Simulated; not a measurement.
## Dielectric response of RbCl (110) films

Aim: the electronic and static ε of rocksalt RbCl (110) from films of several thicknesses in a field.

Calculated with an electronic-structure code; plane-wave DFT, PBE, built-in PAW, in the first sound run; inputs show where later runs differ.

## (1) The structure

The cell holds 10 atoms: 5 Rb and 5 Cl. Cell: a = 4.653 Å, b = 6.580 Å, c = 27.306 Å, α = 90.0°, β = 90.0°, γ = 90.0°. It derives from RbCl (rocksalt RbCl). Vacuum lies along c.

## (2) Relaxing the film, 10 atoms, units 5

The structure is relaxed first, because levels and dipoles at a surface follow the positions of the outer atoms.

Input file input.yaml:

```yaml
crystal:
  lattice:
    - [4.65276262, 0.0, 0.0]
    - [0.0, 6.58, 0.0]
    - [0.0, 0.0, 27.3055252404]
  atoms:
    - { symbol: Rb, position: [0.5, 0.5, 0.3296036213] }
    - { symbol: Cl, position: [0.5, 0.0, 0.3296036213] }
    - { symbol: Rb, position: [0.0, 0.0, 0.4148018106] }
    - { symbol: Cl, position: [0.0, 0.5, 0.4148018106] }
    - { symbol: Rb, position: [0.5, 0.5, 0.5] }
    - { symbol: Cl, position: [0.5, 0.0, 0.5] }
    - { symbol: Rb, position: [0.0, 0.0, 0.5851981894] }
    - { symbol: Cl, position: [0.0, 0.5, 0.5851981894] }
    - { symbol: Rb, position: [0.5, 0.5, 0.6703963787] }
    - { symbol: Cl, position: [0.5, 0.0, 0.6703963787] }
kpoints:
  mp_grid: { grid: [6, 4, 1] }
hamiltonian:
  xc: pbe
scf:
  occupations: { method: fixed }
  convergence: { dr2_threshold: 1.0e-09 }
efield:
  axis: 3
  dipole_correction: true
  ramp_position: 0.97
  ramp_width: 0.06
relax:
  f_tol: 0.003
  max_steps: 100
output:
  write_potential: true
  write_density: true
  volumetric_format: npy
```

On the command line:

```bash
$ dft run input.yaml --threads 4 --pin off --max-ram 8192MiB --backend cpu --events-out ev --progress --plain --runs-dir out
```

Numbers of over 12 decimals in the logs are rounded to 6 here.

The log of the run:

```text
Engine: dft, aarch64-unknown-linux-gnu
Pseudopotentials: kind: paw
Pseudopotential: Rb, paw, valence charge 9, recommended cutoff 420 eV (normal), Rb.paw
Pseudopotential: Cl, paw, valence charge 7, recommended cutoff 420 eV (normal), Cl.paw
Functional definition: PBE
  parameter kappa = 0.804
  parameter beta = 0.066725
  exchange = pbe_x(kappa = kappa, mu = beta*pi^2/3)
  correlation = pbe_c(beta = beta)
Crystal: 10 atoms, lattice volume = 835.964 Å³
Basis set: ecut = 420 eV, 16305 PW (Γ), exchange–correlation on 64×90×384 points (8 copies of the dense FFT grid, shifted against one another)
Bands: 50, of which v1, the nominal top of the filled ones, is band 40 counted from 1 (39 counted from 0)
Symmetry: 4 space group operations
k-points: 12 of 24
Non-local potential: Rb, projectors of the file, l = 0: 3, l = 1: 2, l = 2: 2
Non-local potential: Cl, projectors of the file, l = 0: 2, l = 1: 2, l = 2: 2
PAW form: soft (Blöchl's): semilocal exchange-correlation on the pseudo side does not see the compensation charge
PAW one-centre angular grid: Rb, 110 points (default); XC on 64 Gauss nodes
PAW one-centre angular grid: Cl, 110 points (default); XC on 64 Gauss nodes
Initial density: superposition of atomic densities (neutral atoms: chi_scale 0, normalization atom), corrected by the library's trained network
Initial wavefunctions: pseudopotential atomic-orbital guess
Functional: x = pbe(κ = 0.804, μ = 0.219515), c = pbe(β = 0.066725)
SCF iter   1: F=—  HF=-21752.917830 eV  |F-HF|=—  |Δ(HF+E_count)|=         —  Δρ=5.33e-4  dr2=9.26e-3  ethr=1.77e-3  p=0.000 e·Å  D=2.58e-14 V/Å  ΔV_dip=-0.00 eV  dr2_dipole=2.18e-10  V_vac-E_F(+/−)=5.38/5.38 eV  ⟨swp⟩=6.4  Hψ=2243  notcnv=0  defer=91
efield: sawtooth ramp at fractional position 0.9700 (set: `efield.ramp_position`, or a place that a band, a saddle search or an elastic batch's reference lends), width 0.0600; the density the first Hamiltonian is built on has a dipole p = 0.000 e·Å; the dipole correction subtracts the counter field D = 2.58e-14 V/Å, which shifts the + side's vacuum level by -0.00 eV against the − side's; the planar-averaged density in the ramp window peaks in size at 4.5e-7 e/Å³
preconditioner: auto → Resta (q_TF=auto, 1.845 Å⁻¹)  ε∞=1.8  [insulator: Δε(μ)=4.058 eV  Ē_g=12.222 eV  n_scr=92 (ndim 8)  ℏωp=10.7 eV  f_vac=0.558  ε∞_Penn≈1.8  vacuum switching on, ρ_ref=1.1e-2 e/Å³]
SCF iter   2: F=—  HF=-21752.919291 eV  |F-HF|=—  |Δ(HF+E_count)|=   1.46e-3  Δρ=2.33e-4  dr2=1.08e-3  ethr=1.16e-5  p=0.000 e·Å  D=3.01e-6 V/Å  ΔV_dip=-0.00 eV  dr2_dipole=1.10e-10  V_vac-E_F(+/−)=5.47/5.47 eV  ⟨swp⟩=5.2  Hψ=1207  notcnv=0  defer=99
density mixer auto → msr1: gapped (density of states about μ 0.00 of a free-electron gas's, 92 screened modes)
SCF iter   3: F=—  HF=-21752.920297 eV  |F-HF|=—  |Δ(HF+E_count)|=   1.01e-3  Δρ=9.26e-5  dr2=1.81e-4  ethr=1.35e-6  p=0.000 e·Å  D=1.30e-7 V/Å  ΔV_dip=-0.00 eV  dr2_dipole=5.49e-13  V_vac-E_F(+/−)=5.49/5.49 eV  ⟨swp⟩=4.5  Hψ=1000  notcnv=0  defer=98
SCF iter   4: F=—  HF=-21752.920596 eV  |F-HF|=—  |Δ(HF+E_count)|=   2.99e-4  Δρ=1.99e-5  dr2=4.40e-6  ethr=2.27e-7  p=0.000 e·Å  D=3.60e-7 V/Å  ΔV_dip=-0.00 eV  dr2_dipole=5.93e-12  V_vac-E_F(+/−)=5.50/5.50 eV  ⟨swp⟩=4.0  Hψ=983  notcnv=0  defer=98
SCF iter   5: F=—  HF=-21752.920847 eV  |F-HF|=—  |Δ(HF+E_count)|=   2.50e-4  Δρ=7.38e-6  dr2=3.85e-7  ethr=5.50e-9  p=-0.000 e·Å  D=-2.31e-7 V/Å  ΔV_dip=0.00 eV  dr2_dipole=1.07e-12  V_vac-E_F(+/−)=5.50/5.50 eV  ⟨swp⟩=2.3  Hψ=992  notcnv=0  defer=97
SCF iter   6: F=—  HF=-21752.920847 eV  |F-HF|=—  |Δ(HF+E_count)|=   4.41e-7  Δρ=1.36e-6  dr2=1.86e-8  ethr=4.81e-10  p=0.000 e·Å  D=6.70e-8 V/Å  ΔV_dip=-0.00 eV  dr2_dipole=2.07e-13  V_vac-E_F(+/−)=5.50/5.50 eV  ⟨swp⟩=2.0  Hψ=922  notcnv=0  defer=96
SCF iter   7: F=-21752.920847 eV  HF=-21752.920847 eV  |F-HF|=6.84e-10  |Δ(HF+E_count)|=   1.11e-8  Δρ=2.90e-7  dr2=6.72e-10  ethr=1.25e-12  p=-0.000 e·Å  D=-4.62e-8 V/Å  ΔV_dip=0.00 eV  dr2_dipole=6.03e-14  V_vac-E_F(+/−)=5.50/5.50 eV  ⟨swp⟩=6.3  Hψ=4059  notcnv=0
SCF 1 converged in 7 iterations: F = -21752.920847 eV  dr2 = 6.72e-10
  greatest PAW one-centre occupation: 0.973 electrons in one spin orbital (limit 2), on the Rb atom at site 6 (counted from 0), in its partial waves of l = 0
relax step   1: F+E_penalty+E_count = -21752.92084733 eV  Δ(F+E_penalty+E_count) = +0.000e0 eV  max|allowed force component| = 1.522e-1 eV/Å  Δτ_max = 0.0000 Å  (7 SCF iters, accepted)
Initial density: handed on by an earlier stage of this run
Initial wavefunctions: those handed on with the density
iter 1 solved again at ethr=2.70e-5 eV; its pass at ethr=3.10e-3 eV (dr2=2.16e-2 eV) is discarded
SCF iter   1: F=—  HF=-21752.949476 eV  |F-HF|=—  |Δ(HF+E_count)|=         —  Δρ=8.88e-4  dr2=2.26e-2  ethr=2.70e-5  p=-0.000 e·Å  D=-4.62e-8 V/Å  ΔV_dip=0.00 eV  dr2_dipole=1.64e-15  V_vac-E_F(+/−)=5.54/5.54 eV  ⟨swp⟩=2.8  Hψ=2022  notcnv=0  defer=93
efield: sawtooth ramp at fractional position 0.9700 (set: `efield.ramp_position`, or a place that a band, a saddle search or an elastic batch's reference lends), width 0.0600; the density the first Hamiltonian is built on has a dipole p = -0.000 e·Å; the dipole correction subtracts the counter field D = -4.62e-8 V/Å, which shifts the + side's vacuum level by +0.00 eV against the − side's; the planar-averaged density in the ramp window peaks in size at 2.1e-7 e/Å³
preconditioner: auto → Resta (q_TF=auto, 1.845 Å⁻¹)  ε∞=1.8  [insulator: Δε(μ)=4.103 eV  Ē_g=12.095 eV  n_scr=92 (ndim 8)  ℏωp=10.7 eV  f_vac=0.555  ε∞_Penn≈1.8  vacuum switching on, ρ_ref=1.1e-2 e/Å³]
SCF iter   2: F=—  HF=-21752.944126 eV  |F-HF|=—  |Δ(HF+E_count)|=   5.35e-3  Δρ=4.36e-4  dr2=1.81e-3  ethr=2.70e-5  p=-0.000 e·Å  D=-5.28e-8 V/Å  ΔV_dip=0.00 eV  dr2_dipole=1.69e-13  V_vac-E_F(+/−)=5.58/5.58 eV  ⟨swp⟩=3.6  Hψ=786  notcnv=0  defer=96  κ⁻¹=1.0e0(r=1)
density mixer auto → broyden: gapped, where msr1 would fit the directions that read negative (density of states about μ 0.00 of a free-electron gas's, 92 screened modes)
SCF iter   3: F=—  HF=-21752.944050 eV  |F-HF|=—  |Δ(HF+E_count)|=   7.62e-5  Δρ=1.83e-4  dr2=3.26e-4  ethr=2.26e-6  p=0.000 e·Å  D=4.55e-8 V/Å  ΔV_dip=-0.00 eV  dr2_dipole=3.17e-14  V_vac-E_F(+/−)=5.58/5.58 eV  ⟨swp⟩=3.4  Hψ=765  notcnv=0  defer=96  κ⁻¹=2.9e-2(r=2)
SCF iter   4: F=—  HF=-21752.944104 eV  |F-HF|=—  |Δ(HF+E_count)|=   5.48e-5  Δρ=3.44e-5  dr2=7.62e-6  ethr=4.08e-7  p=-0.000 e·Å  D=-6.80e-9 V/Å  ΔV_dip=0.00 eV  dr2_dipole=2.70e-15  V_vac-E_F(+/−)=5.58/5.58 eV  ⟨swp⟩=3.2  Hψ=776  notcnv=0  defer=97  κ⁻¹=6.9e-4(r=3)
[...]
SCF iter   7: F=—  HF=-21752.950066 eV  |F-HF|=—  |Δ(HF+E_count)|=   2.22e-8  Δρ=4.20e-7  dr2=1.17e-9  ethr=2.03e-11  p=-0.000 e·Å  D=-2.32e-8 V/Å  ΔV_dip=0.00 eV  dr2_dipole=4.70e-14  V_vac-E_F(+/−)=5.61/5.61 eV  ⟨swp⟩=2.0  Hψ=927  notcnv=0  defer=84  κ⁻¹=4.4e-7(r=6)
SCF iter   8: F=-21752.950066 eV  HF=-21752.950066 eV  |F-HF|=1.56e-10  |Δ(HF+E_count)|=   1.52e-9  Δρ=1.27e-7  dr2=1.22e-10  ethr=1.25e-12  p=0.000 e·Å  D=3.68e-8 V/Å  ΔV_dip=-0.00 eV  dr2_dipole=4.32e-15  V_vac-E_F(+/−)=5.61/5.61 eV  ⟨swp⟩=7.3  Hψ=3299  notcnv=0
SCF 3 converged in 8 iterations: F = -21752.950066 eV  dr2 = 1.22e-10
relax step   3: F+E_penalty+E_count = -21752.95006564 eV  Δ(F+E_penalty+E_count) = -5.688e-3 eV  max|allowed force component| = 9.625e-3 eV/Å  Δτ_max = 0.0455 Å  (8 SCF iters, accepted)
SCF iter   1: F=—  HF=-21752.949883 eV  |F-HF|=—  |Δ(HF+E_count)|=         —  Δρ=4.84e-5  dr2=6.71e-5  ethr=1.12e-6  p=0.000 e·Å  D=3.68e-8 V/Å  ΔV_dip=-0.00 eV  dr2_dipole=2.16e-13  V_vac-E_F(+/−)=5.61/5.61 eV  ⟨swp⟩=3.2  Hψ=1078  notcnv=0  defer=96
efield: sawtooth ramp at fractional position 0.9700 (set: `efield.ramp_position`, or a place that a band, a saddle search or an elastic batch's reference lends), width 0.0600; the density the first Hamiltonian is built on has a dipole p = 0.000 e·Å; the dipole correction subtracts the counter field D = 3.68e-8 V/Å, which shifts the + side's vacuum level by -0.00 eV against the − side's; the planar-averaged density in the ramp window peaks in size at 2.0e-7 e/Å³
preconditioner: auto → Resta (q_TF=auto, 1.845 Å⁻¹)  ε∞=1.8  [insulator: Δε(μ)=4.161 eV  Ē_g=12.109 eV  n_scr=92 (ndim 8)  ℏωp=10.7 eV  f_vac=0.554  ε∞_Penn≈1.8  vacuum switching on, ρ_ref=1.1e-2 e/Å³]
SCF iter   2: F=—  HF=-21752.949873 eV  |F-HF|=—  |Δ(HF+E_count)|=   1.04e-5  Δρ=2.30e-5  dr2=7.36e-6  ethr=8.39e-8  p=-0.000 e·Å  D=-5.71e-8 V/Å  ΔV_dip=0.00 eV  dr2_dipole=1.73e-15  V_vac-E_F(+/−)=5.61/5.61 eV  ⟨swp⟩=2.0  Hψ=882  notcnv=0  defer=87  κ⁻¹=1.0e0(r=1)
density mixer auto → broyden: gapped, where msr1 would fit the directions that read negative (density of states about μ 0.00 of a free-electron gas's, 92 screened modes)
SCF iter   3: F=—  HF=-21752.950137 eV  |F-HF|=—  |Δ(HF+E_count)|=   2.64e-4  Δρ=9.95e-6  dr2=1.02e-6  ethr=9.20e-9  p=-0.000 e·Å  D=-6.77e-8 V/Å  ΔV_dip=0.00 eV  dr2_dipole=2.09e-14  V_vac-E_F(+/−)=5.61/5.61 eV  ⟨swp⟩=2.0  Hψ=715  notcnv=0  defer=73  κ⁻¹=3.3e-2(r=2)
SCF iter   4: F=—  HF=-21752.950137 eV  |F-HF|=—  |Δ(HF+E_count)|=   1.27e-7  Δρ=2.15e-6  dr2=2.88e-8  ethr=1.27e-9  p=-0.000 e·Å  D=-2.02e-8 V/Å  ΔV_dip=0.00 eV  dr2_dipole=6.31e-14  V_vac-E_F(+/−)=5.61/5.61 eV  ⟨swp⟩=2.5  Hψ=931  notcnv=0  defer=77  κ⁻¹=8.2e-4(r=3)
SCF iter   5: F=—  HF=-21752.950137 eV  |F-HF|=—  |Δ(HF+E_count)|=   2.00e-8  Δρ=7.52e-7  dr2=2.78e-9  ethr=3.60e-11  p=-0.000 e·Å  D=-8.93e-8 V/Å  ΔV_dip=0.00 eV  dr2_dipole=8.32e-14  V_vac-E_F(+/−)=5.61/5.61 eV  ⟨swp⟩=2.0  Hψ=866  notcnv=0  defer=77  κ⁻¹=2.0e-4(r=4)
SCF iter   6: F=-21752.950137 eV  HF=-21752.950137 eV  |F-HF|=2.47e-10  |Δ(HF+E_count)|=   3.12e-9  Δρ=1.78e-7  dr2=1.81e-10  ethr=1.25e-12  p=-0.000 e·Å  D=-1.88e-8 V/Å  ΔV_dip=0.00 eV  dr2_dipole=2.86e-15  V_vac-E_F(+/−)=5.61/5.61 eV  ⟨swp⟩=7.0  Hψ=3451  notcnv=0
SCF 4 converged in 6 iterations: F = -21752.950137 eV  dr2 = 1.81e-10
relax step   4: F+E_penalty+E_count = -21752.95013699 eV  Δ(F+E_penalty+E_count) = -7.135e-5 eV  max|allowed force component| = 9.627e-4 eV/Å  Δτ_max = 0.0050 Å  (6 SCF iters, accepted)
NSCF: frozen V_eff on 12 k-points
the search or the solves at the SCF's close may have found levels that the self-consistency loop had missed (the run counts none). By its estimate they hold under 1e-12 electrons; where the run keeps them, the occupations were computed again with them
the band table was solved once a step of the walk had ended and its energy, with any forces and stress, was formed, with the checks that follow a solve (3926 applications of the Hamiltonian). They found nothing against the state; the energy, forces and stress were not computed again (output.eigenvalues in the input reference)
WARN: The output density's exchange-correlation potential varies sharply where the density is thin. Do not read a vacuum level from v_tot or v_xc, or from such a field of the output density. On a cell that repeats whose density bears no net charge and no dipole along the vacuum's axis use v_es (v_loc + v_h of the components); under efield.dipole_correction with no amplitude use v_es + v_field, which holds any externa [...]
SCF converged after 6 iterations
Stability not checked: this state was not tested for a lower state beside it, because the mixer in use, unlike msr1, does not test its closes by its own steps (another_mixer; see scf.mixing.algorithm and scf.lower_state_search)
Free energy (F): -21752.950137 eV
Harris-Foulkes:  -21752.950137 eV  (|F-HF|=2.47e-10)
Internal energy: -21752.950137 eV  (E = F + TS)
E sigma→0 (E₀):  -21752.950137 eV
Fermi energy:    -2.558962 eV
Dipole field:    D = -0.000000 V/Å  (p = -0.000000 e·Å, saw-weighted, corrected)
Work function:   Φ+ = 5.6093 eV   Φ− = 5.6093 eV
Levels:          The Fermi level and band energies are counted from a zero that moves with the ramp; work functions are not
--- Per-component energies (eV) ---
  E_band       = -859.174043
  E_kinetic    = 1772.049838
  E_local      = -32274.854188  (includes V_loc(G=0)·N_el)
  E_nonlocal   = 1007.580386
  E_hartree    = 15052.918645
  E_xc         = -1193.228493
  E_vxc        = -1300.494362  (∫ρ·V_xc dr)
  E_paw        = -16386.555952  (= ΣΔE_a)
  E_vpaw       = -169.293771  (= ΣTr[D̂ρ^β])
  E_aug_tail   = 0.000445  (compensation charges beyond the density's cutoff)
  E_efield     = 0.000000  (sawtooth field / dipole correction)
  E_vefield    = 0.000000  (∫n·V_field dr)
  E_ewald      = 10269.139183
  E_smearing   = -0.000000  (= −TS)
  E_closure    = 0.000000  (closes the sum)
  Σ components = -21752.950137   (vs F -21752.950137, Δ=0.00e0)
--- Forces (eV/Å), atoms counted from 1 ---
  atom   1  Rb     0.00000000     0.00000000     0.00069879
  atom   2  Cl     0.00000000     0.00000000    -0.00060531
  atom   3  Rb     0.00000000     0.00000000     0.00095758
  atom   4  Cl     0.00000000     0.00000000    -0.00096268
  atom   5  Rb     0.00000000     0.00000000     0.00000012
  atom   6  Cl     0.00000000     0.00000000    -0.00000010
  atom   7  Rb     0.00000000     0.00000000    -0.00095737
  atom   8  Cl     0.00000000     0.00000000     0.00096252
  atom   9  Rb     0.00000000     0.00000000    -0.00069867
  atom  10  Cl     0.00000000     0.00000000     0.00060525
  max |Σ_I F_I| component: 1.30e-7 eV/Å
--- Band table (eV; the first three rows and the last of 12) ---
  k-point 0: bands = [... 36 lower, -2.7848, -2.7299, -2.5761, -2.5590, 1.6029, 1.8176, 2.6699, 3.1913, ... 6 higher]
  k-point 1: bands = [... 36 lower, -2.8176, -2.7379, -2.5864, -2.5696, 1.9029, 2.0577, 2.9534, 3.3471, ... 6 higher]
  k-point 2: bands = [... 36 lower, -2.8202, -2.7467, -2.5966, -2.5802, 2.2928, 2.3834, 3.2483, 3.3834, ... 6 higher]
  k-point 11: bands = [... 36 lower, -2.8962, -2.8673, -2.7391, -2.7373, 3.5737, 3.5757, 4.1520, 4.1556, ... 6 higher]
--- Relaxed structure (4 steps of the walk, 4 accepted, 0 SCFs on fresh bases) ---
  F+E_penalty+E_count = -21752.95013699 eV   max|allowed force component| = 9.627e-4 eV/Å
  atoms:
    - { symbol: Rb, position: [0.5, 0.5, 0.328501] }
    - { symbol: Cl, position: [0.5, 0.0, 0.326951] }
    - { symbol: Rb, position: [0.0, 0.0, 0.410401] }
    - { symbol: Cl, position: [0.0, 0.5, 0.410884] }
    - { symbol: Rb, position: [0.5, 0.5, 0.500000] }
    - { symbol: Cl, position: [0.5, 0.0, 0.500000] }
    - { symbol: Rb, position: [0.0, 0.0, 0.589599] }
    - { symbol: Cl, position: [0.0, 0.5, 0.589116] }
    - { symbol: Rb, position: [0.5, 0.5, 0.671499] }
    - { symbol: Cl, position: [0.5, 0.0, 0.673049] }
```

Elapsed: 42 s, on 4 threads of Arm Neoverse V1, shared host; peak memory 1.3 GiB; 2.7 min of CPU time.

Relaxation path:

```tsv
step	energy less that of the first step (eV)	largest force component (eV/Å)
1	0.0000	0.1522
2	-0.0235	0.0750
3	-0.0292	0.0096
4	-0.0293	0.0010
```

Forces are held to the 4 operations that the run works with; a distortion that breaks them can't arise in this run.

The atoms that moved most (Å):

```tsv
atom	dx	dy	dz	length
Rb3	0.000	0.000	-0.120	0.120
Rb7	0.000	0.000	0.120	0.120
Cl8	0.000	0.000	0.107	0.107
Cl4	0.000	0.000	-0.107	0.107
Cl10	0.000	0.000	0.072	0.072
Cl2	0.000	0.000	-0.072	0.072
Rb1	0.000	0.000	-0.030	0.030
Rb9	0.000	0.000	0.030	0.030
```

The relaxed structure:

```cif
data_structure
_symmetry_space_group_name_H-M 'P 1'
_symmetry_Int_Tables_number 1
_cell_length_a 4.6528
_cell_length_b 6.5800
_cell_length_c 27.3055
_cell_angle_alpha 90.000
_cell_angle_beta 90.000
_cell_angle_gamma 90.000
_cell_volume 835.96
loop_
_atom_site_label
_atom_site_type_symbol
_atom_site_fract_x
_atom_site_fract_y
_atom_site_fract_z
_atom_site_occupancy
Rb1 Rb 0.50000 0.50000 0.32850 1
Cl2 Cl 0.50000 0.00000 0.32695 1
Rb3 Rb 0.00000 0.00000 0.41040 1
Cl4 Cl 0.00000 0.50000 0.41088 1
Rb5 Rb 0.50000 0.50000 0.50000 1
Cl6 Cl 0.50000 0.00000 0.50000 1
Rb7 Rb 0.00000 0.00000 0.58960 1
Cl8 Cl 0.00000 0.50000 0.58912 1
Rb9 Rb 0.50000 0.50000 0.67150 1
Cl10 Cl 0.50000 0.00000 0.67305 1
```

This step gave:

| Property | Result |
| --- | --- |
| gap on the k-mesh | 4.162 eV |
| dipole along the normal | -2.49e-7 e·Å |
| ionisation energy, upper face | 5.609 eV |
| electron affinity, upper face | 1.447 eV |

Running mean over 2.326 Å of the planar mean; the ramp of the sawtooth is left out. The electron's electrostatic potential energy less the highest filled level by z:

```tsv
z (Å)	electron's electrostatic potential energy less the highest filled level (eV)
3.5	5.61
4.0	5.61
4.5	5.61
5.0	5.61
5.5	5.61
6.0	5.59
6.5	5.54
7.0	5.27
7.5	4.08
8.0	1.88
8.5	0.457
9.0	0.0941
9.5	-0.0860
10.0	-0.279
10.5	-0.176
11.0	-6.3e-4
11.5	0.0972
12.0	0.375
12.5	0.560
13.0	0.283
13.5	0.0951
14.0	0.132
14.5	0.419
15.0	0.543
15.5	0.237
16.0	0.0542
16.5	-0.0495
17.0	-0.251
17.5	-0.227
18.0	-0.00663
18.5	0.178
19.0	0.838
19.5	2.75
20.0	4.71
20.5	5.43
21.0	5.57
21.5	5.60
22.0	5.61
22.5	5.61
23.0	5.61
23.5	5.61
24.0	5.61
```

The relaxation took 4 steps and lowered the energy by 0.029 eV; the largest force on the free atoms ends at 9.6e-4 eV/Å.

The gap is 4.16 eV, with the valence edge 5.61 eV and the conduction edge 1.45 eV under the upper vacuum level.

(Part 1 of 5 ends here.)

[Logs are printed without paths, hosts, clocks, repeated set-up lines and the standing remarks that a program may print on its own settings, such as how far it seeks lower states.]

[Hosts, paths, dates, database ids (printed as entryN), source tags and the programs' standing remarks are cut or masked in the printed files.]

[Maps of the electrostatic potential energy from the program leave out the sawtooth potential of an applied field or a dipole correction, so their vacuum need not be flat; planar profiles and work functions include it.]
